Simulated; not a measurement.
# Si(111) with Cl on 25 % of the top atoms and H on the rest: bands and core levels, part 3 of 3

Aim: core-level components, unfolded bands and work function of Si(111) with Cl on 25 % of the top atoms and H on the rest.

DFT, PBE, plane-wave PAW, default files, scalar-relativistic.

So far: The structure; Layer-resolved bands, DOS and potential.

## 2. Layer-resolved bands, DOS and potential (continued)

Regions along c: top from 15.2 to 21.6 Å, middle from 9.9 to 14.8 Å, bottom from 3.0 to 9.5 Å.

States with weight above 0.08 nearest the zero at Γ of the zone, within the window kept, -7.4 to 4.9 eV (levels that the program groups as degenerate share a row):

| E (eV) | weight, total | weight, top | weight, middle | weight, bottom |
| --- | --- | --- | --- | --- |
| -2.82 | 0.10 | 0.10 | 0.00 | 0.00 |
| -1.25 | 0.96 | 0.17 | 0.53 | 0.21 |
| -0.85 | 1.99 | 0.16 | 1.36 | 0.31 |
| -0.44 | 1.98 | 0.44 | 0.40 | 0.80 |
| 0.00 | 1.99 | 0.32 | 0.92 | 0.55 |
| 1.85 | 0.91 | 0.11 | 0.56 | 0.16 |
| 2.19 | 0.94 | 0.22 | 0.25 | 0.34 |
| 2.54 | 0.96 | 0.11 | 0.55 | 0.24 |
| 3.10 | 1.98 | 0.29 | 1.11 | 0.42 |
| 3.14 | 0.10 | 0.07 | 0.02 | 0.00 |

The largest force component on a free atom is 0.013 eV/Å, so the atoms are at rest for these settings too.

## 3. Core levels by total-energy differences

XPS shifts tell sites apart. Each chosen atom gets a core hole in a self-consistent pass of its own.

Contents of input.yaml:

```yaml
crystal:
  lattice:
    - [7.6791796437, 0.0, 0.0]
    - [3.8395898218, 6.6503646517, 0.0]
    - [0.0, 0.0, 24.5937769138]
  atoms:
    - { symbol: Cl_h, position: [0.0, 0.0, 0.7161024963] }
    - { symbol: H, position: [0.5004318599, -0.0008637198, 0.6934169208] }
    - { symbol: H, position: [-0.0008637198, 0.5004318599, 0.6934169208] }
    - { symbol: H, position: [0.5004318599, 0.5004318599, 0.6934169208] }
    - { symbol: Si_h, position: [0.0, 0.0, 0.630604688] }
    - { symbol: Si, position: [0.4997449761, 0.0005100477, 0.6323668397] }
    - { symbol: Si, position: [0.0005100477, 0.4997449761, 0.6323668397] }
    - { symbol: Si_h, position: [0.4997449761, 0.4997449761, 0.6323668397] }
    - { symbol: Si_h, position: [0.8324494706, 0.3351010588, 0.6004243877] }
    - { symbol: Si, position: [0.3333333333, 0.3333333333, 0.6006775057] }
    - { symbol: Si, position: [0.8324494706, 0.8324494706, 0.6004243877] }
    - { symbol: Si, position: [0.3351010588, 0.8324494706, 0.6004243877] }
    - { symbol: Si, position: [0.833426637, 0.333146726, 0.5042837877] }
    - { symbol: Si, position: [0.3333333333, 0.3333333333, 0.5046008597] }
    - { symbol: Si, position: [0.833426637, 0.833426637, 0.5042837877] }
    - { symbol: Si, position: [0.333146726, 0.833426637, 0.5042837877] }
    - { symbol: Si_h, position: [0.166788235, 0.166788235, 0.4718684171] }
    - { symbol: Si, position: [0.66642353, 0.166788235, 0.4718684171] }
    - { symbol: Si, position: [0.166788235, 0.66642353, 0.4718684171] }
    - { symbol: Si, position: [0.6666666667, 0.6666666667, 0.4718146729] }
    - { symbol: Si, position: [0.1666666667, 0.1666666667, 0.375857398] }
    - { symbol: Si, position: [0.6666666667, 0.1666666667, 0.375857398] }
    - { symbol: Si, position: [0.1666666667, 0.6666666667, 0.375857398] }
    - { symbol: Si, position: [0.6666666667, 0.6666666667, 0.375857398] }
    - { symbol: Si, position: [0.0, 0.0, 0.343989458] }
    - { symbol: Si, position: [0.5, 0.0, 0.343989458] }
    - { symbol: Si, position: [0.0, 0.5, 0.343989458] }
    - { symbol: Si, position: [0.5, 0.5, 0.343989458] }
    - { symbol: H, position: [0.0, 0.0, 0.284624847] }
    - { symbol: H, position: [0.5, 0.0, 0.284624847] }
    - { symbol: H, position: [0.0, 0.5, 0.284624847] }
    - { symbol: H, position: [0.5, 0.5, 0.284624847] }
kpoints:
  mp_grid: { grid: [3, 3, 1] }
scf:
  occupations: { method: fermi_dirac, width: 0.02 }
  n_extra_bands: 23
hamiltonian:
  xc: pbe
  pseudopotentials: { kind: paw }
output:
  forces: true
  write_potential: true
  volumetric_format: []
  core_levels:
    shells: { Cl_h: "2p", Si_h: "2p" }
    counted_from: conduction_bottom
    add_spin: false
efield:
  axis: 3
  dipole_correction: true
```

On the command line:

```
$ dft run input.yaml --threads 4 --pin off --max-ram 8192MiB --backend cpu --events-out ev --progress --plain --runs-dir out
```

Numbers of over 12 decimals in the logs are rounded to 6 here.

What it wrote:

```text
[...]
Crystal: 32 atoms, lattice volume = 1255.988 Å³
Basis set: ecut = 420 eV, 24521 PW (Γ), exchange–correlation on 108×108×360 points (8 copies of the dense FFT grid, shifted against one another)
Bands: 78, of which v1, the nominal top of the filled ones, is band 55 counted from 1 (54 counted from 0)
Symmetry: 1 space group operations
[...]
k-points: 5 of 9 (time reversal used)
[...]
SCF iter   1: F=—  HF=-16450.714798 eV  |F-HF|=—  |Δ(HF+E_count)|=         —  Δρ=1.94e-3  dr2=5.27e-1  ethr=1.77e-3  p=-0.146 e·Å  D=-2.11e-2 V/Å  ΔV_dip=0.52 eV  dr2_dipole=1.01e-3  V_vac-E_F(+/−)=4.24/3.72 eV  ⟨swp⟩=8.4  Hψ=2171  notcnv=0  defer=19
[...]
SCF iter   9: F=-16450.638160 eV  HF=-16450.638160 eV  |F-HF|=2.40e-9  |Δ(HF+E_count)|=   1.10e-8  Δρ=6.99e-7  dr2=9.21e-9  ethr=9.09e-11  p=-0.149 e·Å  D=-2.14e-2 V/Å  ΔV_dip=0.53 eV  dr2_dipole=5.32e-10  V_vac-E_F(+/−)=4.65/4.12 eV  ⟨swp⟩=27.6  Hψ=4138  notcnv=0
SCF 1 converged in 9 iterations: F = -16450.638160 eV  dr2 = 9.21e-9
[...]
── core hole 1/5: 2p of Cl_h 0 ──
── 2p of Cl_h 0: 199.857 eV over the cell without the hole, in 18 iterations ──
── core hole 2/5: 2p of Si_h 4 ──
── 2p of Si_h 4: 100.671 eV over the cell without the hole, in 15 iterations ──
── core hole 3/5: 2p of Si_h 7 ──
── 2p of Si_h 7: 100.069 eV over the cell without the hole, in 14 iterations ──
── core hole 4/5: 2p of Si_h 8 ──
── 2p of Si_h 8: 99.934 eV over the cell without the hole, in 14 iterations ──
── core hole 5/5: 2p of Si_h 16 ──
── 2p of Si_h 16: 99.929 eV over the cell without the hole, in 14 iterations ──
SCF converged after 9 iterations
Free energy (F): -16450.638160 eV
[...]
Internal energy: -16450.638160 eV  (E = F + TS)
E sigma→0 (E₀):  -16450.638160 eV
Fermi energy:    0.106668 eV
Dipole field:    D = -0.021412 V/Å  (p = -0.148619 e·Å, saw-weighted, corrected)
Work function:   Φ+ = 4.6499 eV   Φ− = 4.1233 eV
[...]
--- Forces (eV/Å), atoms counted from 1 ---
  atom   1  Cl_h    -0.00000004    -0.00000006    -0.01048532
  atom   2  H        0.00000010     0.00018680    -0.00010824
  atom   3  H        0.00016195    -0.00009339    -0.00010806
  atom   4  H       -0.00016193    -0.00009345    -0.00010821
  atom   5  Si_h    -0.00000001    -0.00000004     0.01256311
  atom   6  Si       0.00000000     0.00033530    -0.00193804
  atom   7  Si       0.00029059    -0.00016770    -0.00193824
  atom   8  Si_h    -0.00029052    -0.00016770    -0.00193810
  atom   9  Si_h    -0.00000015     0.00099333     0.00116876
  atom  10  Si       0.00000011     0.00000019    -0.00024308
  atom  11  Si      -0.00086018    -0.00049660     0.00116890
  atom  12  Si       0.00086019    -0.00049675     0.00116903
  atom  13  Si       0.00000012     0.00151273     0.00046260
  atom  14  Si      -0.00000013    -0.00000004    -0.00124564
  atom  15  Si      -0.00131000    -0.00075643     0.00046282
  atom  16  Si       0.00130996    -0.00075631     0.00046273
  atom  17  Si_h     0.00057169     0.00033025    -0.00014217
  atom  18  Si      -0.00057172     0.00033002    -0.00014233
  atom  19  Si      -0.00000012    -0.00066016    -0.00014203
  atom  20  Si       0.00000014    -0.00000007    -0.00177547
  atom  21  Si       0.00251993     0.00145526    -0.07024574
  atom  22  Si      -0.00251995     0.00145479    -0.07024583
  atom  23  Si      -0.00000036    -0.00291012    -0.07024578
  atom  24  Si       0.00000037    -0.00000030    -0.08316363
  atom  25  Si      -0.00000026     0.00000023     0.85537213
  atom  26  Si       0.00000020    -0.00151631     0.84915525
  atom  27  Si      -0.00131337     0.00075832     0.84915547
  atom  28  Si       0.00131331     0.00075805     0.84915529
  atom  29  H       -0.00000008     0.00000015    -0.77608861
  atom  30  H        0.00000004     0.00004682    -0.77668169
  atom  31  H        0.00004040    -0.00002343    -0.77668133
  atom  32  H       -0.00004049    -0.00002354    -0.77668181
  max |Σ_I F_I| component: 5.33e-5 eV/Å
--- Band table (eV; the first three rows and the last of 5) ---
  k-point 0: bands = [... 51 lower, -0.8857, -0.8857, -0.4473, -0.4473, 0.6571, 0.6790, 0.6790, 1.1064, ... 19 higher]
  k-point 1: bands = [... 51 lower, -1.7025, -1.4747, -1.3755, -0.8433, 0.8121, 1.4003, 1.4860, 1.6145, ... 19 higher]
  k-point 2: bands = [... 51 lower, -1.7025, -1.4747, -1.3755, -0.8433, 0.8121, 1.4003, 1.4860, 1.6145, ... 19 higher]
  k-point 4: bands = [... 51 lower, -2.1430, -1.7086, -1.6049, -1.5885, 1.7464, 2.0940, 2.1227, 2.1430, ... 19 higher]
--- Core levels from the conduction bottom, as differences alone (as output.core_levels.counted_from types it; a hole's nearest image at 7.7 Å) ---
  the holes have no spin, as output.core_levels.add_spin types it
  atom         alike  shell      binding/eV   shift/eV difference/eV images/eV   SCF
  Cl_h 0           1     2p               –     +0.000       199.857         –    18
  Si_h 4           1     2p               –     +0.000       100.671         –    15
  Si_h 7           1     2p               –     -0.602       100.069         –    14
  Si_h 8           1     2p               –     -0.737        99.934         –    14
  Si_h 16          1     2p               –     -0.742        99.929         –    14
  the dataset of Cl_h with a 2p hole: scattering error 0.000 eV (0.001 eV in the local channel); free atom: scalar-relativistic, large and small components
  the two lines of Cl_h's 2p: 2p1/2 +1.086 eV and 2p3/2 -0.543 eV off its levels, 1 : 2 in strength
  the dataset of Si_h with a 2p hole: scattering error 0.000 eV (0.000 eV in the local channel); free atom: scalar-relativistic, large and small components
  the two lines of Si_h's 2p: 2p1/2 +0.408 eV and 2p3/2 -0.204 eV off its levels, 1 : 2 in strength
```

It took 2 min on 4 threads of Intel Xeon at 2.80GHz (Skylake/Cascade Lake), shared host; peak memory 2.4 GiB; 7.4 min of CPU time.

Numbers from this step:

| Item | Value |
| --- | --- |
| symmetry operations | 1 |

Each level is the free energy with the hole less that without it. The electron stays in the lowest empty state, so these are excitation energies, not binding energies. The hole's nearest image is 7.7 Å away, and the holes carry no spin, so absolute levels are rough.

| atom | region | shell | level (eV) | shift (eV) | potential at nucleus, shift (V) | j lines (eV) | doubts |
| --- | --- | --- | --- | --- | --- | --- | --- |
| Cl1 | adsorbate | 2p | 199.86 | - | +0.00 | 200.94 / 199.31 | - |
| Si5 | layer 1 | 2p | 100.67 | +0.74 | +0.73 | 101.08 / 100.47 | - |
| Si8 | layer 1 | 2p | 100.07 | +0.14 | -0.16 | 100.48 / 99.87 | - |
| Si9 | layer 2 | 2p | 99.93 | +0.00 | -0.16 | 100.34 / 99.73 | - |
| Si17 | middle | 2p | 99.93 | +0.00 | +0.00 | 100.34 / 99.72 | - |

Levels of p, d and f shells are means over their two j lines, weighted by degeneracy; the splitting comes from the atom's own solve. Shifts count from the last listed atom of each element. With the electron kept in the cell, its attraction to the hole differs by site and enters these shifts. A higher potential at the nucleus binds core electrons more tightly, so that column is a rough initial-state shift.

The Si 2p lines of the listed atoms alone (other atoms of the cell aren't counted), as Gaussians 0.3 eV wide, no depth weighting. Intensity against Si 2p level; read off at these points:

| Si 2p level (eV) | intensity (%) |
| --- | --- |
| 99.10 | 4.2e-4 |
| 99.20 | 0.0151 |
| 99.30 | 0.275 |
| 99.40 | 2.88 |
| 99.50 | 16.0 |
| 99.60 | 50.2 |
| 99.70 | 90.2 |
| 99.77 | 100.0 |
| 99.80 | 97.3 |
| 99.90 | 66.7 |
| 100.00 | 30.5 |
| 100.10 | 15.3 |
| 100.20 | 28.1 |
| 100.30 | 59.4 |
| 100.40 | 82.3 |
| 100.43 | 83.2 |
| 100.50 | 72.2 |
| 100.60 | 38.5 |
| 100.70 | 12.1 |
| 100.80 | 3.82 |
| 100.90 | 7.26 |
| 101.00 | 15.6 |
| 101.09 | 18.8 |
| 101.10 | 18.6 |
| 101.20 | 12.0 |
| 101.30 | 4.21 |
| 101.40 | 0.798 |
| 101.50 | 0.0818 |
| 101.60 | 0.00453 |

## 4. What came out

```json
{
 "ionisation potential": "5.20 eV (upper face; lower face 4.68 eV)",
 "electron affinity (Kohn–Sham)": "4.10 eV (slab's lowest empty level against the upper vacuum)",
 "Si core shifts among the listed atoms, from the last listed one": "+0.00 to +0.74 eV"
}
```

In words: The valence top of Si(111) with Cl on 25 % of the top atoms and H on the rest lies 5.20 eV (upper face; lower face 4.68 eV) below the vacuum and the lowest empty level 4.10 eV below the vacuum of the upper face. Only the strongest levels a point were stored, too few to count surface states. The upper face's value lies 0.53 eV above that of the hydrogen-covered lower face; the difference is the dipole step of the groups. Core shifts: Si +0.00 to +0.74 eV. Among the sites run, the most bound Si 2p level is that of Si5 (layer 1), bonded to 3 Si and 1 Cl; the least bound, 0.74 eV shallower, that of Si17 (middle), tied with Si9, bonded to 4 Si. That is the order that electronegative neighbours give as a rule, though screening of the hole enters too. These are excitation energies with the electron kept in the cell, so its attraction to the hole, which differs by site, enters the order. At 21.2 eV the valence spectrum has its highest listed peaks within 10.8 eV at 1.6 eV (Cl 3p), 2.8 eV (Cl 3p), 3.5 eV (Cl 3p), 5.4 eV (mixed, Cl 3p leading) and 6.5 eV (mixed, H 1s leading). At 1486.7 eV the valence spectrum has its highest listed peaks within 13 eV at 3.5 eV (mixed, Cl 3p leading), 6.5 eV (Si 3s), 8.2 eV (Si 3s), 9.0 eV (Si 3s) and 9.6 eV (Si 3s), and the deeper Cl 3s line at 15.7 eV is higher still. The shell named is the one with most of the intensity, cross sections included, not always the one with most states there. In the main run, from 1486.7 eV towards hard X-rays the Si 3s share grows by 15 points, as its cross section falls more slowly with photon energy than those of the shells it gains on. The spectra rest on a 3×3×1 mesh, so closely spaced maxima can be ripples of the mesh. The slab's own atoms span 7.1 Å, so bulk bands appear as a few quantum-well levels, and states of the two faces can mix. The affinity uses the Kohn–Sham gap, which is too small, so the true affinity is lower and the true ionisation potential usually higher.

[Logs are printed without paths, hosts, clocks, repeated set-up lines and the standing remarks that a program may print on its own settings, such as how far it seeks lower states.]

[Hosts, paths, dates, database ids (printed as entryN), source tags and the programs' standing remarks are cut or masked in the printed files.]

[Maps of the electrostatic potential energy from the program leave out the sawtooth potential of an applied field or a dipole correction, so their vacuum need not be flat; work functions include it.]
